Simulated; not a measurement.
# SiTe2 (model cell, started as fluorite): following an unstable mode, part 2 of 2

Aim: this structure of SiTe2 (model cell, started as fluorite) is to be tested for unstable modes, and one is followed downhill.

DFT PBEsol, scalar-relativistic, plane waves, PAW.

So far, highest frequency on the path or at a solved wavevector (cm⁻¹): step 2 (response at finite wavevector) 116. Also lowest frequency on the path (cm⁻¹): step 2 -85.4.

The structure was built from a prototype and need not be the compound's stable phase.

## 4. The mode frozen in, largest atomic shift 0.6 Å

The atoms are moved along the unstable eigenvector, the largest shift by 0.6 Å, with the cell fixed.

input.yaml reads:

```yaml
crystal:
  lattice:
    - [0.0, 0.0, -6.83545059]
    - [6.83545059, 0.0, 0.0]
    - [3.417725295, -6.83545059, -3.417725295]
  atoms:
    - { symbol: Si, position: [0.5, 0.5, 0.0] }
    - { symbol: Si, position: [0.0, 0.0, 0.0] }
    - { symbol: Si, position: [0.25, 0.75, 0.5] }
    - { symbol: Si, position: [0.75, 0.25, 0.5] }
    - { symbol: Te, position: [0.625, 0.5372223192, 0.25] }
    - { symbol: Te, position: [0.125, 0.2127776808, 0.25] }
    - { symbol: Te, position: [0.4627776808, 0.875, 0.75] }
    - { symbol: Te, position: [0.7872223192, 0.375, 0.75] }
    - { symbol: Te, position: [0.2872223192, 0.375, 0.75] }
    - { symbol: Te, position: [0.9627776808, 0.875, 0.75] }
    - { symbol: Te, position: [0.125, 0.7127776808, 0.25] }
    - { symbol: Te, position: [0.625, 0.0372223192, 0.25] }
kpoints:
  mp_grid: { grid: [6, 6, 6] }
hamiltonian:
  xc: pbesol
scf:
  occupations: { method: methfessel_paxton, width: 0.15 }
output:
  forces: true
  stress: true
  eigenvalues: true
```

Command:

```
$ dft run input.yaml --threads 4 --pin off --max-ram 7168MiB --backend cpu --events-out ev --progress --plain --runs-dir out
```

Numbers of over 12 decimals in the logs are rounded to 6 here.

The log of the run:

```text
[...]
Crystal: 12 atoms, lattice volume = 319.375 Å³
Basis set: ecut = 420 eV, 6187 PW (Γ), exchange–correlation on 96×96×120 points (8 copies of the dense FFT grid, shifted against one another)
Bands: 87, of which v1, the nominal top of the filled ones, is band 72 counted from 1 (71 counted from 0)
Symmetry: 16 space group operations
[...]
k-points: 30 of 216
[...]
k-point 0: bands = [... 68 lower, 8.4102, 9.4295, 9.6325, 9.6839, 9.6839, 10.3703, 10.6932, 10.9150, ... 11 higher]
  k-point 1: bands = [... 68 lower, 8.8806, 9.0627, 9.3234, 9.7082, 9.7082, 10.5530, 11.0191, 11.0191, ... 11 higher]
  k-point 2: bands = [... 68 lower, 8.9571, 9.6885, 9.6885, 9.7608, 9.7608, 10.4186, 10.7075, 11.0053, ... 11 higher]
  k-point 29: bands = [... 68 lower, 7.8986, 7.8986, 8.9113, 8.9113, 9.6962, 9.6962, 10.1170, 10.1170, ... 11 higher]
[key lines of the parts left out:]
SCF converged after 6 iterations
Free energy (F): -57694.219662 eV
Fermi energy:    9.444527 eV
P = ⅓ Tr σ = 1.9051 GPa (19.051 kbar)
```

Wall time 9 s (4 threads of Arm Neoverse V2, shared host); peak memory 1.3 GiB; 35 s of CPU time.

This step gave:

- pressure: 1.905 GPa
- energy from the undistorted cell: -69.76 meV/atom

The energy, extrapolated to zero smearing, is -69.76 meV/atom against the undistorted cell.

The run ends at a pressure of 1.91 GPa, with forces up to 0.12 eV/Å.

## 5. Energy along the mode, all amplitudes (two of the runs are shown above)

An imaginary frequency means negative curvature, so the energy should fall and then rise again as anharmonic terms take over.

Numbers from this step:

| Quantity | Value |
| --- | --- |
| depth at the lowest point sampled | 69.76 meV/atom |
| largest atomic shift at that point | 0.6 Å |

Table of energy from the parent by largest atomic shift:

| largest atomic shift (Å) | energy from the parent (meV/atom) |
| --- | --- |
| 0.000 | 0 |
| 0.040 | -1.22 |
| 0.080 | -4.76 |
| 0.140 | -13.4 |
| 0.220 | -28.5 |
| 0.320 | -48.9 |
| 0.450 | -67.9 |
| 0.600 | -69.8 |

Displacement at unit largest shift by atom:

| atom | x (Å) | y (Å) | z (Å) | size |
| --- | --- | --- | --- | --- |
| Si1 | 0.00 | 0.00 | 0.00 | 0.00 |
| Si2 | 0.00 | 0.00 | 0.00 | 0.00 |
| Si3 | 0.00 | 0.00 | 0.00 | 0.00 |
| Si4 | 0.00 | 0.00 | 0.00 | 0.00 |
| Te5 | -1.00 | 0.00 | 0.00 | 1.00 |
| Te6 | 1.00 | 0.00 | 0.00 | 1.00 |
| Te7 | 0.00 | 0.00 | -1.00 | 1.00 |
| Te8 | 0.00 | 0.00 | 1.00 | 1.00 |
| Te9 | 0.00 | 0.00 | 1.00 | 1.00 |
| Te10 | 0.00 | 0.00 | -1.00 | 1.00 |
| Te11 | 1.00 | 0.00 | 0.00 | 1.00 |
| Te12 | -1.00 | 0.00 | 0.00 | 1.00 |

The lowest of the steps tried is the last one, at 0.6 Å, 69.8 meV/atom below the parent; the bottom of the well need not coincide with a step.

## 6. Relaxing from the distorted cell

Starting from the lowest point found, all atoms and the cell are let go, so that strain and other modes of the same symmetry can join in.

input.yaml: that of step 4 with these lines changed.

```diff
@@ -28 +28,6 @@
   eigenvalues: true
+relax:
+  adjacent_minimum: "off"
+  f_tol: 0.002
+  max_steps: 120
+  cell: { stress_tol: 0.03 }
```

The log of the run:

```text
[...]
Crystal: 12 atoms, lattice volume = 319.375 Å³
Basis set: ecut = 420 eV, 6187 PW (Γ), exchange–correlation on 96×96×120 points (8 copies of the dense FFT grid, shifted against one another)
Bands: 87, of which v1, the nominal top of the filled ones, is band 72 counted from 1 (71 counted from 0)
Symmetry: 16 space group operations
[...]
k-points: 30 of 216
[...]
SCF iter   1: F=—  HF=-57694.233956 eV  |F-HF|=—  |Δ(HF+E_count)|=         —  Δρ=3.48e-3  dr2=3.99e-2  ethr=1.77e-3  ⟨swp⟩=8.6  Hψ=11177  notcnv=0
[...]
SCF iter   6: F=-57694.219662 eV  HF=-57694.219662 eV  |F-HF|=6.13e-9  |Δ(HF+E_count)|=   1.60e-7  S|Δr|=    0.00e0  Δρ=3.20e-6  dr2=3.15e-8  ethr=6.94e-11  ⟨swp⟩=10.6  Hψ=12457  notcnv=0
SCF 1 converged in 6 iterations: F = -57694.219662 eV  dr2 = 3.15e-8
[...]
relax step   1: F+E_penalty+E_count = -57694.21966197 eV  Δ(F+E_penalty+E_count) = +0.000e0 eV  max|allowed force component| = 1.182e-1 eV/Å  Δτ_max = 0.0000 Å  P = +1.905 GPa  Ω = 319.375 Å³  (6 SCF iters, dr2 threshold 1.00e-7 eV, accepted)
Crystal: 12 atoms, lattice volume = 343.853 Å³
Basis set: ecut = 420 eV, 6683 PW (Γ), exchange–correlation on 96×96×120 points (8 copies of the dense FFT grid, shifted against one another)
[...]
SCF iter   6: F=-57694.379300 eV  HF=-57694.379300 eV  |F-HF|=3.12e-9  |Δ(HF+E_count)|=   2.34e-7  S|Δr|=    0.00e0  Δρ=3.75e-6  dr2=4.84e-8  ethr=8.33e-10  ⟨swp⟩=7.4  Hψ=10878  notcnv=0
SCF 2 converged in 6 iterations: F = -57694.379300 eV  dr2 = 4.84e-8
[...]
relax step   2: F+E_penalty+E_count = -57694.37930005 eV  Δ(F+E_penalty+E_count) = -1.596e-1 eV  max|allowed force component| = 3.363e-2 eV/Å  Δτ_max = 0.0197 Å  P = -1.433 GPa  Ω = 343.853 Å³  energy of the carried Pulay correction = -4.433e-3 eV  (6 SCF iters, dr2 threshold 1.20e-6 eV, accepted)
Crystal: 12 atoms, lattice volume = 351.739 Å³
Basis set: ecut = 420 eV, 6877 PW (Γ), exchange–correlation on 96×96×120 points (8 copies of the dense FFT grid, shifted against one another)
[...]
SCF iter   5: F=-57694.618970 eV  HF=-57694.618970 eV  |F-HF|=5.61e-8  |Δ(HF+E_count)|=   9.80e-6  S|Δr|=    0.00e0  Δρ=1.11e-5  dr2=3.20e-7  ethr=8.33e-10  ⟨swp⟩=5.7  Hψ=13036  notcnv=0
SCF 3 converged in 5 iterations: F = -57694.618970 eV  dr2 = 3.20e-7
[...]
relax step   3: F+E_penalty+E_count = -57694.61896990 eV  Δ(F+E_penalty+E_count) = -2.397e-1 eV  max|allowed force component| = 8.424e-2 eV/Å  Δτ_max = 0.0534 Å  P = -2.045 GPa  Ω = 351.739 Å³  energy of the carried Pulay correction = -5.793e-3 eV  (5 SCF iters, dr2 threshold 1.20e-6 eV, accepted)
[...]
relax step   4: F+E_penalty+E_count = -57694.70189470 eV  Δ(F+E_penalty+E_count) = -8.292e-2 eV  max|allowed force component| = 9.004e-2 eV/Å  Δτ_max = 0.0398 Å  P = -0.554 GPa  Ω = 342.334 Å³  energy of the carried Pulay correction = -4.168e-3 eV  (5 SCF iters, dr2 threshold 1.20e-6 eV, accepted)
[...]
relax step   5: F+E_penalty+E_count = -57694.72214337 eV  Δ(F+E_penalty+E_count) = -2.025e-2 eV  max|allowed force component| = 1.187e-2 eV/Å  Δτ_max = 0.0577 Å  P = -0.137 GPa  Ω = 342.955 Å³  energy of the carried Pulay correction = -4.276e-3 eV  (5 SCF iters, dr2 threshold 8.91e-7 eV, accepted)
[...]
relax step   6: F+E_penalty+E_count = -57694.73099320 eV  Δ(F+E_penalty+E_count) = -8.850e-3 eV  max|allowed force component| = 2.064e-2 eV/Å  Δτ_max = 0.0070 Å  P = +0.082 GPa  Ω = 339.372 Å³  energy of the carried Pulay correction = -3.646e-3 eV  (5 SCF iters, dr2 threshold 2.55e-7 eV, accepted)
[...]
relax step   7: F+E_penalty+E_count = -57694.73225734 eV  Δ(F+E_penalty+E_count) = -1.264e-3 eV  max|allowed force component| = 4.044e-3 eV/Å  Δτ_max = 0.0120 Å  P = +0.003 GPa  Ω = 339.679 Å³  energy of the carried Pulay correction = -3.701e-3 eV  (5 SCF iters, dr2 threshold 4.28e-8 eV, accepted)
[...]
relax step   8: F+E_penalty+E_count = -57694.73228739 eV  Δ(F+E_penalty+E_count) = -3.005e-5 eV  max|allowed force component| = 2.797e-4 eV/Å  Δτ_max = 0.0024 Å  P = +0.007 GPa  Ω = 339.772 Å³  energy of the carried Pulay correction = -3.717e-3 eV  (5 SCF iters, dr2 threshold 1.02e-9 eV, accepted)
Basis set: ecut = 420 eV, 6653 PW (Γ), exchange–correlation on 100×100×120 points (8 copies of the dense FFT grid, shifted against one another)
[...]
SCF iter   6: F=-57694.738153 eV  HF=-57694.738153 eV  |F-HF|=1.46e-11  |Δ(HF+E_count)|=  5.68e-10  S|Δr|=    0.00e0  Δρ=7.00e-8  dr2=2.22e-11  ethr=1.00e-12  ⟨swp⟩=5.5  Hψ=12359  notcnv=0
SCF 9 converged in 6 iterations: F = -57694.738153 eV  dr2 = 2.22e-11
relax step   9: F+E_penalty+E_count = -57694.73815344 eV  Δ(F+E_penalty+E_count) = -5.866e-3 eV  max|allowed force component| = 3.104e-4 eV/Å  Δτ_max = 0.0000 Å  P = +0.017 GPa  Ω = 339.772 Å³  stress off target by 2.73e-2 GPa  SCF on the basis re-selected at this cell (its energy is not comparable with the rows above)  (6 SCF iters)
basis re-selected at this cell: Δ(F+E_penalty+E_count) = -5.866e-3 eV, ΔP = +0.010 GPa vs the last step (what re-selecting the basis moved, of the pressure what is left beyond the Pulay correction that the steps carried, after the strain that the cell walked since its last selection, with what the two solves' SCF thresholds leave and, on support functions, any second-order correction that the steps lacked; it is no measure of the basis error at this ecutwfc). The dense FFT grid was sized anew with the basis: this SCF ran on 50×50×60 points, the steps before it on 48×48×60, so part of this shift can come from that change (see relax.cell in the input reference). [rest of the remark cut]
SCF converged after 6 iterations
[...]
Free energy (F): -57694.738153 eV
[...]
Internal energy: -57694.739288 eV  (E = F + TS)
E sigma→0 (E₀):  -57694.738437 eV
Entropy (-TS):   0.001135 eV (0.095 meV/atom)
Fermi energy:    8.802383 eV
[...]
--- Forces (eV/Å), atoms counted from 1 ---
  atom   1  Si     0.00000000     0.00000000    -0.00000000
  atom   2  Si     0.00000000     0.00000000     0.00000000
  atom   3  Si    -0.00000000     0.00000000     0.00000000
  atom   4  Si    -0.00000000    -0.00000000    -0.00000000
  atom   5  Te    -0.00031035     0.00000000     0.00000000
  atom   6  Te     0.00031035     0.00000000     0.00000000
  atom   7  Te     0.00000000     0.00000000    -0.00031035
  atom   8  Te     0.00000000     0.00000000     0.00031035
  atom   9  Te     0.00000000    -0.00000000     0.00031035
  atom  10  Te    -0.00000000    -0.00000000    -0.00031035
  atom  11  Te     0.00031035    -0.00000000    -0.00000000
  atom  12  Te    -0.00031035     0.00000000    -0.00000000
  max |Σ_I F_I| component: 2.99e-17 eV/Å
--- Stress (GPa, compression-positive) ---
        0.027254       0.000000       0.000000
        0.000000      -0.002854      -0.000000
        0.000000      -0.000000       0.027254
  P = ⅓ Tr σ = 0.0172 GPa (0.172 kbar)
--- Band table (eV; the first three rows and the last of 30) ---
  k-point 0: bands = [... 68 lower, 8.0556, 8.0556, 8.1653, 8.5511, 9.0278, 9.6396, 9.6396, 10.0621, ... 11 higher]
  k-point 1: bands = [... 68 lower, 8.0984, 8.0984, 8.3239, 8.3239, 8.8790, 9.7474, 9.8088, 10.0264, ... 11 higher]
  k-point 2: bands = [... 68 lower, 7.9184, 8.1746, 8.1746, 9.1693, 9.1693, 9.5123, 9.5652, 9.9474, ... 11 higher]
  k-point 29: bands = [... 68 lower, 7.8820, 7.8820, 8.5204, 8.5204, 9.1531, 9.1531, 9.3784, 9.3784, ... 11 higher]
--- Relaxed structure (8 steps of the walk, 8 accepted, 1 SCFs on fresh bases) ---
  F+E_penalty+E_count = -57694.73815344 eV   max|allowed force component| = 3.104e-4 eV/Å   (the final SCF, on the basis selected at the relaxed cell)
  cell:  # Å, volume = 339.7719 Å³
    - [0.0, 0.0, -7.367239]
    - [7.367239, 0.0, 0.0]
    - [3.683620, -6.260052, -3.683620]
  atoms:
    - { symbol: Si, position: [0.500000, 0.500000, 0] }
    - { symbol: Si, position: [3.383777856604665e-19, 0, 0] }
    - { symbol: Si, position: [0.250000, 0.750000, 0.500000] }
    - { symbol: Si, position: [0.750000, 0.250000, 0.500000] }
    - { symbol: Te, position: [0.625000, 0.539940, 0.250000] }
    - { symbol: Te, position: [0.125000, 0.210060, 0.250000] }
    - { symbol: Te, position: [0.460060, 0.875000, 0.750000] }
    - { symbol: Te, position: [0.789940, 0.375000, 0.750000] }
    - { symbol: Te, position: [0.289940, 0.375000, 0.750000] }
    - { symbol: Te, position: [0.960060, 0.875000, 0.750000] }
    - { symbol: Te, position: [0.125000, 0.710060, 0.250000] }
    - { symbol: Te, position: [0.625000, 0.039940, 0.250000] }
```

Wall time 1.8 min (4 threads); peak memory 1.4 GiB.

Relaxation path:

```csv
step,energy less that of the first step (eV),largest force component (eV/Å),pressure (GPa),volume (Å³)
1,0.0000,0.1182,1.91,319.38
2,-0.1596,0.0336,-1.43,343.85
3,-0.3993,0.0842,-2.04,351.74
4,-0.4822,0.0900,-0.55,342.33
5,-0.5025,0.0119,-0.14,342.95
6,-0.5113,0.0206,0.08,339.37
7,-0.5126,0.0040,0.00,339.68
8,-0.5126,0.0003,0.01,339.77
9*,-0.5185,0.0003,0.02,339.77
```

Relaxation steps marked * repeat the geometry before them on a plane-wave basis chosen anew for their cell, so energy and pressure can jump there.

Forces are held to the 16 operations that the run works with; a distortion that breaks them can't arise in this run.

| conventional cell, symmetrised | before | after | change |
| --- | --- | --- | --- |
| a (Å) | 6.835 | 7.367 | +7.8 % |
| b (Å) | 6.835 | 7.367 | +7.8 % |
| c (Å) | 13.671 | 12.520 | -8.4 % |
| volume (Å³/atom) | 26.61 | 28.31 | +6.4 % |

The atoms that moved most (Å, as changes of fractional coordinates times the final cell):

| atom | dx | dy | dz | length |
| --- | --- | --- | --- | --- |
| Te10 | 0.000 | 0.000 | 0.020 | 0.020 |
| Te6 | -0.020 | 0.000 | 0.000 | 0.020 |
| Te8 | 0.000 | 0.000 | -0.020 | 0.020 |
| Te7 | 0.000 | 0.000 | 0.020 | 0.020 |
| Te9 | 0.000 | 0.000 | -0.020 | 0.020 |
| Te11 | -0.020 | 0.000 | 0.000 | 0.020 |
| Te5 | 0.020 | 0.000 | 0.000 | 0.020 |
| Te12 | 0.020 | 0.000 | 0.000 | 0.020 |

Final coordinates:

```xyz
12
Lattice="0.0000 0.0000 -7.3672 7.3672 0.0000 0.0000 3.6836 -6.2601 -3.6836" Properties=species:S:1:pos:R:3 pbc="T T T"
Si    3.6836    0.0000   -3.6836
Si    0.0000    0.0000    0.0000
Si    7.3672   -3.1300   -3.6836
Si    3.6836   -3.1300   -7.3672
Te    4.8988   -1.5650   -5.5254
Te    2.4685   -1.5650   -1.8418
Te    9.2090   -4.6950   -6.1521
Te    5.5254   -4.6950   -8.5824
Te    5.5254   -4.6950   -4.8988
Te    9.2090   -4.6950   -9.8357
Te    6.1521   -1.5650   -1.8418
Te    1.2151   -1.5650   -5.5254
```

This step gave:

* pressure: 0.01722 GPa
* volume per atom: 28.31 Å³

The distorted start has space group I4_1/acd; the relaxation ends in I4_1/acd.

## 7. The phases reached

The phases reached along the modes that were followed are set side by side.

Energies are those of the first relaxation, on the mesh of the frozen mode; space group, volume and gap are those of the last relaxation. Phases, by row:

| mode frozen in | space group | energy from parent (meV/atom) | volume (Å³/atom) | gap on mesh (eV) | lowest zone-centre optical mode (cm⁻¹) | largest shift (Å) |
| --- | --- | --- | --- | --- | --- | --- |
| parent | Fm-3m | 0 | 26.61 | 0 | – | – |
| q = (0, -0.5, -0.5), 85i cm⁻¹ | P4_2/nmc | -342.1 | 30.21 | 0 | 33.5 | 1.306 |
| q = (0.25, -0.5, -0.25), 73i cm⁻¹ | I4_1/acd | -113 | 28.31 | 0 | – | 0.627 |

## 8. Summary of results

```json
{"unstable mode of the parent": "q = (0.25, -0.5, -0.25), 73i cm⁻¹", "depth at the lowest point sampled": "69.8 meV/atom", "largest atomic shift at that point": "0.6 Å", "space group reached (within 0.01 Å)": "I4_1/acd", "energy gained over the parent (first relaxation, on the mesh of the frozen mode)": "113 meV/atom", "volume per atom, phase reached": "28.3 Å³"}
```

In words: Along this mode the structure falls into I4_1/acd, 113 meV/atom below the parent. At the parent's cell the well is 69.76 meV/atom deep on the steps tried, with its lowest point at a shift of 0.6 Å. That is the last step tried, so the steps alone don't bracket the bottom of the well. Relaxing atoms and cell changes the gain by +43.24 meV/atom against the lowest step (energies at zero smearing). The modes of the phase reached were not computed on this path. Of the 2 patterns followed to their end from this parent, this one ends 229 meV/atom above the lowest, P4_2/nmc. Each path keeps the symmetry of its pattern, so a lower phase may lie along a pattern not tried. With no gap, or one that is small against the smearing, the frequencies hang on the k mesh and the smearing, most of all near Kohn anomalies. Spin-orbit coupling is left out, which can matter for the heavy elements here. The starting cell was built on a prototype and not taken from a measurement, so the phase need not exist.

[Logs are printed without paths, hosts, clocks, repeated set-up lines and the standing remarks that a program may print on its own settings, such as how far it seeks lower states.]

[Hosts, paths, dates, database ids (printed as entryN), source tags and the programs' standing remarks are cut or masked in the printed files.]
